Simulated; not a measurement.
# SrTiO3/BaTiO3: band offsets and transmission through a thin layer, part 4 of 5

Aim: the band alignment of SrTiO3/BaTiO3 and what a thin layer of the second crystal passes. The lead is SrTiO3 perovskite(001) and the layer set into it BaTiO3 perovskite(001), on a common net of side 4.03 Å (+2.3 % and +0.0 % against typed lattice constants near PBE's). Layer spacings come from each crystal relaxed along the normal on that net, and the joins take the mean spacing. The first steps treat the bulk crystals alone.

PBE DFT, plane waves, PAW files (the session's first sound run).

So far. Step 8 (Transmission through the layer, stack SrTiO3 10 / …): At the listed wavevectors the lead's channels close after -0.03 eV and open again at +1.79 eV (grid energies). At +1.99 eV, 0.2 eV over the upper of these grid energies, the mean transmission is 0.96, and at -0.23 eV it is 0.98. In the worse lead the potential repeats within 1.9 meV, which the program lets pass.

## (10) Transmission through the layer, stack SrTiO3 10 / BaTiO3 10, barrier thickness 20.03 Å

Level of this step: PBE DFT, plane waves, PAW files; ballistic transmission by layer matching, the first crystal as both leads.

System of this step: SrTiO3 (10) / BaTiO3 (10). The cell holds 50 atoms: 30 O, 5 Sr, 10 Ti and 5 Ba. Cell: a = 4.030 Å, b = 4.030 Å, c = 39.471 Å, α = 90.0°, β = 90.0°, γ = 90.0°. Regions: 0: SrTiO3, 25 atoms (15 O, 5 Sr and 5 Ti); 1: BaTiO3, 25 atoms (15 O, 5 Ba and 5 Ti). The structure's axis is c.

A thicker layer on the same net, with the same lead.

Contents of input.yaml:

```yaml
crystal:
  lattice:
    - [4.03, 0.0, 0.0]
    - [0.0, 4.03, 0.0]
    - [0.0, 0.0, 39.470555682]
  atoms:
    - { symbol: O, position: [0.5, 0.5, 0.0] }
    - { symbol: Sr, position: [0.0, 0.0, 0.0] }
    - { symbol: O, position: [0.5, 0.0, 0.0491779686] }
    - { symbol: O, position: [0.0, 0.5, 0.0491779686] }
    - { symbol: Ti, position: [0.5, 0.5, 0.0491779686] }
    - { symbol: O, position: [0.5, 0.5, 0.0983559373] }
    - { symbol: Sr, position: [0.0, 0.0, 0.0983559373] }
    - { symbol: O, position: [0.5, 0.0, 0.1475339059] }
    - { symbol: O, position: [0.0, 0.5, 0.1475339059] }
    - { symbol: Ti, position: [0.5, 0.5, 0.1475339059] }
    - { symbol: O, position: [0.5, 0.5, 0.1967118746] }
    - { symbol: Sr, position: [0.0, 0.0, 0.1967118746] }
    - { symbol: O, position: [0.5, 0.0, 0.2458898432] }
    - { symbol: O, position: [0.0, 0.5, 0.2458898432] }
    - { symbol: Ti, position: [0.5, 0.5, 0.2458898432] }
    - { symbol: O, position: [0.5, 0.5, 0.2950678119] }
    - { symbol: Sr, position: [0.0, 0.0, 0.2950678119] }
    - { symbol: O, position: [0.5, 0.0, 0.3442457805] }
    - { symbol: O, position: [0.0, 0.5, 0.3442457805] }
    - { symbol: Ti, position: [0.5, 0.5, 0.3442457805] }
    - { symbol: O, position: [0.5, 0.5, 0.3934237492] }
    - { symbol: Sr, position: [0.0, 0.0, 0.3934237492] }
    - { symbol: O, position: [0.5, 0.0, 0.4426017178] }
    - { symbol: O, position: [0.0, 0.5, 0.4426017178] }
    - { symbol: Ti, position: [0.5, 0.5, 0.4426017178] }
    - { symbol: O, position: [0.5, 0.5, 0.4926017178] }
    - { symbol: Ba, position: [0.0, 0.0, 0.4926017178] }
    - { symbol: O, position: [0.5, 0.0, 0.5434237492] }
    - { symbol: O, position: [0.0, 0.5, 0.5434237492] }
    - { symbol: Ti, position: [0.5, 0.5, 0.5434237492] }
    - { symbol: O, position: [0.5, 0.5, 0.5942457805] }
    - { symbol: Ba, position: [0.0, 0.0, 0.5942457805] }
    - { symbol: O, position: [0.5, 0.0, 0.6450678119] }
    - { symbol: O, position: [0.0, 0.5, 0.6450678119] }
    - { symbol: Ti, position: [0.5, 0.5, 0.6450678119] }
    - { symbol: O, position: [0.5, 0.5, 0.6958898432] }
    - { symbol: Ba, position: [0.0, 0.0, 0.6958898432] }
    - { symbol: O, position: [0.5, 0.0, 0.7467118746] }
    - { symbol: O, position: [0.0, 0.5, 0.7467118746] }
    - { symbol: Ti, position: [0.5, 0.5, 0.7467118746] }
    - { symbol: O, position: [0.5, 0.5, 0.7975339059] }
    - { symbol: Ba, position: [0.0, 0.0, 0.7975339059] }
    - { symbol: O, position: [0.5, 0.0, 0.8483559373] }
    - { symbol: O, position: [0.0, 0.5, 0.8483559373] }
    - { symbol: Ti, position: [0.5, 0.5, 0.8483559373] }
    - { symbol: O, position: [0.5, 0.5, 0.8991779686] }
    - { symbol: Ba, position: [0.0, 0.0, 0.8991779686] }
    - { symbol: O, position: [0.5, 0.0, 0.95] }
    - { symbol: O, position: [0.0, 0.5, 0.95] }
    - { symbol: Ti, position: [0.5, 0.5, 0.95] }
kpoints:
  mp_grid: { grid: [6, 6, 1] }
scf:
  occupations: { method: fixed }
  max_iter: 120
hamiltonian:
  xc: pbe
output:
  eigenvalues: true
  dos: { projected: true, e_range: [-5, 7], de: 0.05 }
  transmission:
    leads: [[10, 15]]
    kpoints: [[0.0, 0.0], [0.5, 0.5]]
    e_range: [-1.5, 3.7]
    de: 0.07
  write_potential: true
  write_density: true
  volumetric_format: npy
checkpoint:
  write: b10.run
  compress: false
  write_wavefunctions: false
```

On the command line:

```sh
> dft run input.yaml --threads 8 --pin off --max-ram 20480MiB --backend cpu --events-out ev --progress --plain --runs-dir out
```

Numbers of over 12 decimals in the logs are rounded to 6 here.

What it wrote:

```text
[...]
Crystal: 50 atoms, lattice volume = 641.037 Å³
Basis set: ecut = 420 eV, 12587 PW (Γ)
Bands: 250, of which v1, the nominal top of the filled ones, is band 200 counted from 1 (199 counted from 0)
Symmetry: 8 space group operations
[...]
k-points: 10 of 36
[...]
k-point 9: bands = [... 196 lower, 9.6222, 9.6374, 9.6770, 9.6770, 13.0823, 13.0823, 13.1421, 13.1421, ... 46 higher]
--- Transmission ---
  basis      : 145 plane waves across, 57 finite elements along
  points     : 2, as listed
[...]
channels       : 0.000000e0 a spin
[...]
slowest decay  : 0.2458 /Å at (0.0000, 0.0000)
  junction   : crystal 0 to crystal 0, 11.37 to 46.96 Å
    transmission   : 0.000000e0 a spin
[...]
[key lines of the parts left out:]
SCF converged after 9 iterations
Free energy (F): -89569.910679 eV
Fermi energy:    9.676953 eV
```

It took 67 s on 8 threads of Intel Xeon at 2.70GHz, shared host; peak memory 5.5 GiB.

One spin. The transmission, mean over the listed wavevectors by energy, zero at the highest filled level on the SCF mesh:

energy (eV), transmission, mean over the listed wavevectors and a bar:
```
    -1.50       2.00 ########################
    -1.36       2.00 ########################
    -1.22       1.98 ########################
    -1.08       0.51 ######
    -0.94       0.54 #######
    -0.87       1.49 ##################
    -0.80       1.26 ###############
    -0.66       2.24 ###########################
    -0.59       2.45 ##############################
    -0.52       2.19 ###########################
    -0.45       2.43 ##############################
    -0.38       1.61 ####################
    -0.24       0.98 ############
    -0.10       1.16 ##############
    -0.03       0.14 ##
     0.04       0.00 
     0.18       0.00 
     0.32       0.00 
     0.46       0.00 
     0.60       0.00 
     0.74       0.00 
     0.88       0.00 
     1.02       0.00 
     1.16       0.00 
     1.30       0.00 
     1.44       0.00 
     1.58       0.00 
     1.72       0.00 
     1.86       0.91 ###########
     2.00       0.98 ############
     2.14       0.97 ############
     2.28       0.99 ############
     2.42       1.00 ############
     2.56       0.98 ############
     2.70       0.97 ############
     2.84       0.99 ############
     2.91       1.00 ############
     2.98       0.98 ############
     3.12       0.87 ###########
     3.26       0.99 ############
     3.40       0.18 ##
     3.54       0.89 ###########
     3.61       0.99 ############
     3.68       0.90 ###########
```

At the listed wavevectors the lead's channels close after -0.03 eV and open again at +1.79 eV (grid energies). At +1.99 eV, 0.2 eV over the upper of these grid energies, the mean transmission is 0.98, and at -0.23 eV it is 0.99. In the worse lead the potential repeats within 1.7 meV, which the program lets pass.

## (11) Comparing the runs

Times are for 8 threads of Intel Xeon at 2.70GHz, shared host. The series side by side:

| no. | barrier thickness (Å) | potential step in the lower lead (meV) | time | memory (GiB) |
| --- | --- | --- | --- | --- |
| 1 | 3.98 | 2.5 | 25 s | 2.2 |
| 2 | 7.99 | 2.2 | 32 s | 3.0 |
| 3 | 12 | 1.9 | 41 s | 3.7 |
| 4 | 16.02 | 1.8 | 52 s | 4.5 |
| 5 | 20.03 | 1.7 | 67 s | 5.5 |

The runs together. Transmission, mean over the listed wavevectors against energy, zero at the highest filled level on the SCF mesh:

| energy (eV) | 3.98 | 7.99 | 12 | 16.02 | 20.03 |
| --- | --- | --- | --- | --- | --- |
| -1.5000 | 2.05 | 1.99 | 2.00 | 1.99 | 2.00 |
| -1.2200 | 2.29 | 1.95 | 1.87 | 1.97 | 1.98 |
| -1.1500 | 2.30 | 1.84 | 1.44 | 1.49 | 1.17 |
| -1.0100 | 1.29 | 0.749 | 0.557 | 0.505 | 0.502 |
| -0.7300 | 2.24 | 1.36 | 2.02 | 1.37 | 1.71 |
| -0.6600 | 2.24 | 2.18 | 2.43 | 2.43 | 2.24 |
| -0.5200 | 2.14 | 2.44 | 2.13 | 2.47 | 2.19 |
| -0.2400 | 0.985 | 0.988 | 0.992 | 0.998 | 0.985 |
| -0.1000 | 1.23 | 0.981 | 1.07 | 1.22 | 1.16 |
| -0.0300 | 0.851 | 0.794 | 0.386 | 0.337 | 0.139 |
| 0.2500 | 0 | 0 | 0 | 0 | 0 |
| 0.5300 | 0 | 0 | 0 | 0 | 0 |
| 0.7400 | 0 | 0 | 0 | 0 | 0 |
| 1.0200 | 0 | 0 | 0 | 0 | 0 |
| 1.2300 | 0 | 0 | 0 | 0 | 0 |
| 1.5100 | 0 | 0 | 0 | 0 | 0 |
| 1.7200 | 0 | 0 | 0 | 0 | 0 |
| 1.8600 | 1.09 | 0.701 | 0.757 | 0.678 | 0.905 |
| 2.0000 | 0.976 | 0.934 | 0.968 | 0.997 | 0.982 |
| 2.2800 | 0.982 | 0.984 | 0.999 | 0.980 | 0.991 |
| 2.4900 | 0.977 | 0.995 | 0.984 | 0.987 | 0.993 |
| 2.7000 | 0.966 | 1.000 | 0.968 | 0.999 | 0.970 |
| 2.7700 | 0.960 | 0.998 | 0.968 | 0.991 | 0.978 |
| 2.9800 | 0.936 | 0.967 | 0.995 | 0.931 | 0.977 |
| 3.2600 | 0.869 | 0.775 | 0.743 | 0.951 | 0.993 |
| 3.4700 | 1.57 | 0.669 | 0.991 | 0.983 | 0.870 |
| 3.5400 | 1.55 | 1.16 | 1.09 | 0.921 | 0.890 |

## (12) Band offsets

This step: Band offsets by the line-up of averaged potentials, PBE DFT, plane waves, PAW files.

The middles of both crystals in the thickest stack are taken as bulk-like. The averaged potential there ties each bulk run's band edges to one scale.

Contents of align.yaml:

```yaml
offset:
  left:
    bulk: { run: SrTiO3.run }
    window: [5.511, 11.992]
    period: 3.8822
  right:
    bulk: { run: BaTiO3.run }
    window: [25.116, 31.792]
    period: 4.0119
  interface: { run: b10.run, axis: 3 }
```

On the command line:

```sh
> dft align-bands align.yaml -- --threads 8 --pin off
```

What it wrote:

```text
valence offset -0.091 eV, conduction offset -0.048 eV (right less left)
  left: levels by pbe on the potential of pbe; from 5.51 to 11.99 Å its average varies by 0.0014 eV and climbs by -0.0011; the bulk's density to 0.00 %
  right: levels by pbe on the potential of pbe; from 25.12 to 31.79 Å its average varies by 0.0026 eV and climbs by -0.0026; the bulk's density to 0.00 %
  line-up +0.9104 eV
```

The job ended after 0.11 s (8 threads).

Numbers from this step:

```yaml
valence_band_offset: -0.09138 eV
conduction_band_offset: -0.04812 eV
line_up_of_the_mean_potentials: 0.9104 eV
climb_of_the_potential_across_the_left_window: -0.001138 eV
climb_of_the_potential_across_the_right_window: -0.002635 eV
```

The valence offset is -0.09 eV. Inside the windows the averaged potential varies by 0.0026 eV at most, within the program's limit of 0.03 eV. By hand: the valence edge lies +5.542 eV from the mean potential in the first crystal and +4.540 eV in the second, and the means differ by +0.910 eV across the join, so the offset is (+4.540) − (+5.542) + (+0.910) = -0.091 eV.

## (13) The alignment as a diagram

This step: Band alignment, PBE DFT, plane waves, PAW files.

No new run: the edges on one scale.

The band alignment (eV, zero at the valence edge of the left side):

|  | conduction bottom | valence top |
| --- | --- | --- |
| SrTiO3 (PBE) | 1.72 | 0.00 |
| BaTiO3 (PBE) | 1.68 | -0.09 |

## (14) Relaxing the interfaces

This step: PBE DFT, plane waves, PAW files.

The stack is relaxed at a fixed cell, since the spacings at the joins were only estimated. The total length stays as laid. The atoms in the middle of the lead are held.

Changes to input.yaml since step 10:

```diff
@@ -64,15 +64,7 @@
 output:
-  eigenvalues: true
-  dos: { projected: true, e_range: [-5, 7], de: 0.05 }
-  transmission:
-    leads: [[10, 15]]
-    kpoints: [[0.0, 0.0], [0.5, 0.5]]
-    e_range: [-1.5, 3.7]
-    de: 0.07
-  write_potential: true
-  write_density: true
-  volumetric_format: npy
-checkpoint:
-  write: b10.run
-  compress: false
-  write_wavefunctions: false
+  eigenvalues: false
+  forces: true
+relax:
+  f_tol: 0.03
+  max_steps: 40
+  constraints: [{ sites: [5, 6, 7, 8, 9, 10, 11, 12, 13, 14, 15, 16, 17, 18, 19] }]
```

On the command line:

```sh
> dft run input.yaml --threads 8 --pin off --max-ram 20480MiB --backend cpu --events-out ev --progress --plain --runs-dir out
```

What it wrote:

```text
settings of this run that can trade accuracy for cost: output.eigenvalues: false. Do not mix this run's numbers with those of runs without the same settings; the input reference describes each key
[...]
Crystal: 50 atoms, lattice volume = 641.037 Å³
Basis set: ecut = 420 eV, 12587 PW (Γ), exchange–correlation on 54×54×540 points (8 copies of the dense FFT grid, shifted against one another)
Bands: 250, of which v1, the nominal top of the filled ones, is band 200 counted from 1 (199 counted from 0)
Symmetry: 8 space group operations
[...]
k-points: 10 of 36
[...]
SCF iter   1: F=—  HF=-89569.904834 eV  |F-HF|=—  |Δ(HF+E_count)|=         —  Δρ=1.73e-3  dr2=3.78e-2  ethr=1.77e-3  ⟨swp⟩=4.9  Hψ=8627  notcnv=0  defer=415
[...]
SCF iter   6: F=-89569.906080 eV  HF=-89569.906084 eV  |F-HF|=4.48e-6  |Δ(HF+E_count)|=   1.36e-6  Δρ=3.66e-5  dr2=8.27e-6  ethr=5.62e-9  ⟨swp⟩=4.0  Hψ=8381  notcnv=0
SCF 1 converged in 6 iterations: F = -89569.906080 eV  dr2 = 8.27e-6
[...]
relax step   1: F+E_penalty+E_count = -89569.90607967 eV  Δ(F+E_penalty+E_count) = +0.000e0 eV  max|allowed force component| = 4.313e-1 eV/Å  Δτ_max = 0.0000 Å  (6 SCF iters, dr2 threshold 2.25e-5 eV, accepted)
[...]
SCF iter   7: F=-89569.923246 eV  HF=-89569.923245 eV  |F-HF|=5.90e-7  |Δ(HF+E_count)|=   1.32e-6  Δρ=1.61e-5  dr2=1.40e-6  ethr=2.91e-9  ⟨swp⟩=4.0  Hψ=7407  notcnv=0
SCF 2 converged in 7 iterations: F = -89569.923246 eV  dr2 = 1.40e-6
relax step   2: F+E_penalty+E_count = -89569.92324595 eV  Δ(F+E_penalty+E_count) = -1.717e-2 eV  max|allowed force component| = 4.883e-1 eV/Å  Δτ_max = 0.0652 Å  (7 SCF iters, dr2 threshold 1.16e-5 eV, accepted)
SCF iter   1: F=—  HF=-89569.947866 eV  |F-HF|=—  |Δ(HF+E_count)|=         —  Δρ=1.44e-3  dr2=2.40e-2  ethr=2.57e-5  ⟨swp⟩=5.1  Hψ=5734  notcnv=0  defer=478
[...]
SCF iter   6: F=-89569.939155 eV  HF=-89569.939159 eV  |F-HF|=4.13e-6  |Δ(HF+E_count)|=   4.15e-7  Δρ=3.47e-5  dr2=7.51e-6  ethr=3.73e-9  ⟨swp⟩=4.8  Hψ=8545  notcnv=0
SCF 3 converged in 6 iterations: F = -89569.939155 eV  dr2 = 7.51e-6
relax step   3: F+E_penalty+E_count = -89569.93915483 eV  Δ(F+E_penalty+E_count) = -1.591e-2 eV  max|allowed force component| = 1.746e-1 eV/Å  Δτ_max = 0.0250 Å  (6 SCF iters, dr2 threshold 1.49e-5 eV, accepted)
[...]
relax step   4: F+E_penalty+E_count = -89569.94111804 eV  Δ(F+E_penalty+E_count) = -1.963e-3 eV  max|allowed force component| = 4.936e-2 eV/Å  Δτ_max = 0.0143 Å  (6 SCF iters, dr2 threshold 3.90e-6 eV, accepted)
SCF iter   1: F=—  HF=-89569.946057 eV  |F-HF|=—  |Δ(HF+E_count)|=         —  Δρ=1.63e-4  dr2=3.68e-4  ethr=4.21e-7  ⟨swp⟩=4.4  Hψ=4963  notcnv=0  defer=479
[...]
SCF iter   6: F=-89569.941358 eV  HF=-89569.941358 eV  |F-HF|=5.33e-8  |Δ(HF+E_count)|=   1.75e-8  Δρ=3.72e-6  dr2=9.15e-8  ethr=2.50e-11  ⟨swp⟩=5.0  Hψ=8637  notcnv=0
SCF 5 converged in 6 iterations: F = -89569.941358 eV  dr2 = 9.15e-8
relax step   5: F+E_penalty+E_count = -89569.94135787 eV  Δ(F+E_penalty+E_count) = -2.398e-4 eV  max|allowed force component| = 2.749e-3 eV/Å  Δτ_max = 0.0042 Å  (6 SCF iters, accepted)
SCF converged after 6 iterations
Free energy (F): -89569.941358 eV
[...]
Internal energy: -89569.941358 eV  (E = F + TS)
E sigma→0 (E₀):  -89569.941358 eV
Fermi energy:    9.680751 eV
[...]
--- Forces (eV/Å), atoms counted from 1 ---
  atom   1  O     -0.00000000     0.00000000    -0.00094969
  atom   2  Sr    -0.00000000     0.00000000     0.00130019
  atom   3  O      0.00000000     0.00000000     0.00003741
  atom   4  O      0.00000000     0.00000000     0.00003741
  atom   5  Ti     0.00000000     0.00000000     0.00108531
  atom   6  O     -0.00000000     0.00000000    -0.00443342
  atom   7  Sr    -0.00000000     0.00000000    -0.00644418
  atom   8  O     -0.00000000     0.00000000     0.00185341
  atom   9  O      0.00000000     0.00000000     0.00185341
  atom  10  Ti     0.00000000     0.00000000    -0.00320236
  atom  11  O      0.00000000     0.00000000     0.00358528
  atom  12  Sr     0.00000000     0.00000000    -0.00153911
  atom  13  O      0.00000000     0.00000000     0.00056695
  atom  14  O      0.00000000     0.00000000     0.00056695
  atom  15  Ti     0.00000000     0.00000000    -0.00526585
  atom  16  O      0.00000000     0.00000000     0.01589048
  atom  17  Sr    -0.00000000     0.00000000     0.00505155
  atom  18  O      0.00000000     0.00000000    -0.00475401
  atom  19  O      0.00000000     0.00000000    -0.00475401
  atom  20  Ti     0.00000000     0.00000000    -0.00159873
  atom  21  O     -0.00000000     0.00000000    -0.00016449
  atom  22  Sr    -0.00000000     0.00000000    -0.00119100
  atom  23  O      0.00000000     0.00000000     0.00006881
  atom  24  O      0.00000000     0.00000000     0.00006881
  atom  25  Ti     0.00000000     0.00000000     0.00135352
  atom  26  O      0.00000000     0.00000000    -0.00255255
  atom  27  Ba    -0.00000000     0.00000000     0.00274914
  atom  28  O      0.00000000     0.00000000    -0.00058261
  atom  29  O     -0.00000000     0.00000000    -0.00058261
  atom  30  Ti     0.00000000     0.00000000     0.00240105
  atom  31  O     -0.00000000     0.00000000    -0.00214811
  atom  32  Ba     0.00000000     0.00000000     0.00187229
  atom  33  O     -0.00000000     0.00000000    -0.00027670
  atom  34  O     -0.00000000     0.00000000    -0.00027670
  atom  35  Ti     0.00000000     0.00000000     0.00093269
  atom  36  O     -0.00000000     0.00000000    -0.00039570
  atom  37  Ba    -0.00000000     0.00000000     0.00037427
  atom  38  O     -0.00000000     0.00000000    -0.00009513
  atom  39  O     -0.00000000     0.00000000    -0.00009513
  atom  40  Ti     0.00000000     0.00000000     0.00070120
  atom  41  O      0.00000000     0.00000000     0.00133498
  atom  42  Ba     0.00000000     0.00000000    -0.00122363
  atom  43  O     -0.00000000     0.00000000     0.00029551
  atom  44  O      0.00000000     0.00000000     0.00029551
  atom  45  Ti    -0.00000000     0.00000000    -0.00122922
  atom  46  O     -0.00000000     0.00000000     0.00174034
  atom  47  Ba     0.00000000     0.00000000    -0.00235195
  atom  48  O      0.00000000     0.00000000    -0.00027848
  atom  49  O      0.00000000     0.00000000    -0.00027848
  atom  50  Ti     0.00000000     0.00000000     0.00064438
  max |Σ_I F_I| component: 3.03e-6 eV/Å
--- Relaxed structure (5 steps of the walk, 5 accepted, 0 SCFs on fresh bases) ---
  F+E_penalty+E_count = -89569.94135787 eV   max|allowed force component| = 2.749e-3 eV/Å
  atoms:
    - { symbol: O, position: [0.5, 0.5, -4.368124558731716e-5] }
    - { symbol: Sr, position: [0, 0.0, -8.66315636998976e-6] }
    - { symbol: O, position: [0.5, 0.0, 0.049207] }
    - { symbol: O, position: [0, 0.5, 0.049207] }
    - { symbol: Ti, position: [0.5, 0.5, 0.049188] }
    - { symbol: O, position: [0.5, 0.5, 0.098356] }
    - { symbol: Sr, position: [0.0, 0.0, 0.098356] }
    - { symbol: O, position: [0.5, 0.0, 0.147534] }
    - { symbol: O, position: [0.0, 0.5, 0.147534] }
    - { symbol: Ti, position: [0.5, 0.5, 0.147534] }
    - { symbol: O, position: [0.5, 0.5, 0.196712] }
    - { symbol: Sr, position: [0.0, 0.0, 0.196712] }
    - { symbol: O, position: [0.5, 0.0, 0.245890] }
    - { symbol: O, position: [0.0, 0.5, 0.245890] }
    - { symbol: Ti, position: [0.5, 0.5, 0.245890] }
    - { symbol: O, position: [0.5, 0.5, 0.2950678119] }
    - { symbol: Sr, position: [0.0, 0.0, 0.2950678119] }
    - { symbol: O, position: [0.5, 0.0, 0.3442457805] }
    - { symbol: O, position: [0.0, 0.5, 0.3442457805] }
    - { symbol: Ti, position: [0.5, 0.5, 0.3442457805] }
    - { symbol: O, position: [0.5, 0.5, 0.393480] }
    - { symbol: Sr, position: [0, 0.0, 0.393441] }
    - { symbol: O, position: [0.5, 0.0, 0.441785] }
    - { symbol: O, position: [0, 0.5, 0.441785] }
    - { symbol: Ti, position: [0.5, 0.5, 0.442462] }
    - { symbol: O, position: [0.5, 0.5, 0.493473] }
    - { symbol: Ba, position: [0, 0.0, 0.493321] }
    - { symbol: O, position: [0.5, 0.0, 0.544167] }
    - { symbol: O, position: [0, 0.5, 0.544167] }
    - { symbol: Ti, position: [0.5, 0.5, 0.544188] }
    - { symbol: O, position: [0.5, 0.5, 0.595061] }
    - { symbol: Ba, position: [0, 0.0, 0.595054] }
    - { symbol: O, position: [0.5, 0.0, 0.645877] }
    - { symbol: O, position: [0, 0.5, 0.645877] }
    - { symbol: Ti, position: [0.5, 0.5, 0.645873] }
    - { symbol: O, position: [0.5, 0.5, 0.696715] }
    - { symbol: Ba, position: [0, 0.0, 0.696712] }
    - { symbol: O, position: [0.5, 0.0, 0.747549] }
    - { symbol: O, position: [0, 0.5, 0.747549] }
    - { symbol: Ti, position: [0.5, 0.5, 0.747544] }
    - { symbol: O, position: [0.5, 0.5, 0.798369] }
    - { symbol: Ba, position: [0, 0.0, 0.798371] }
    - { symbol: O, position: [0.5, 0.0, 0.849262] }
    - { symbol: O, position: [0, 0.5, 0.849262] }
    - { symbol: Ti, position: [0.5, 0.5, 0.849232] }
    - { symbol: O, position: [0.5, 0.5, 0.899961] }
    - { symbol: Ba, position: [0, 0.0, 0.900107] }
    - { symbol: O, position: [0.5, 0.0, 0.951647] }
    - { symbol: O, position: [0, 0.5, 0.951647] }
    - { symbol: Ti, position: [0.5, 0.5, 0.950962] }
[...]
```

The job ended after 2.3 min (8 threads; peak memory 5 GiB).

Relaxation path:

| step | energy less that of the first step (eV) | largest force component (eV/Å) |
| --- | --- | --- |
| 1 | 0.0000 | 0.4313 |
| 2 | -0.0172 | 0.4883 |
| 3 | -0.0331 | 0.1746 |
| 4 | -0.0350 | 0.0494 |
| 5 | -0.0353 | 0.0027 |

The run keeps the 8 symmetry operations that it works with, so distortions that break them were not tested.

The atoms that moved most (Å):

| atom | dx | dy | dz | length |
| --- | --- | --- | --- | --- |
| O49 | 0.000 | 0.000 | 0.065 | 0.065 |
| O48 | 0.000 | 0.000 | 0.065 | 0.065 |
| Ti50 | 0.000 | 0.000 | 0.038 | 0.038 |
| Ba47 | 0.000 | 0.000 | 0.037 | 0.037 |
| O44 | 0.000 | 0.000 | 0.036 | 0.036 |
| O43 | 0.000 | 0.000 | 0.036 | 0.036 |
| Ti45 | 0.000 | 0.000 | 0.035 | 0.035 |
| O26 | 0.000 | 0.000 | 0.034 | 0.034 |

Numbers from this step:

* free energy: -89569.9414 eV
* Fermi energy: 9.681 eV

The largest force component on a free atom ends at 0.0027 eV/Å.

(Part 4 of 5 ends here.)

[Logs are printed without paths, hosts, clocks, repeated set-up lines and the standing remarks that a program may print on its own settings, such as how far it seeks lower states.]

[Hosts, paths, dates, database ids (printed as entryN), source tags and the programs' standing remarks are cut or masked in the printed files.]
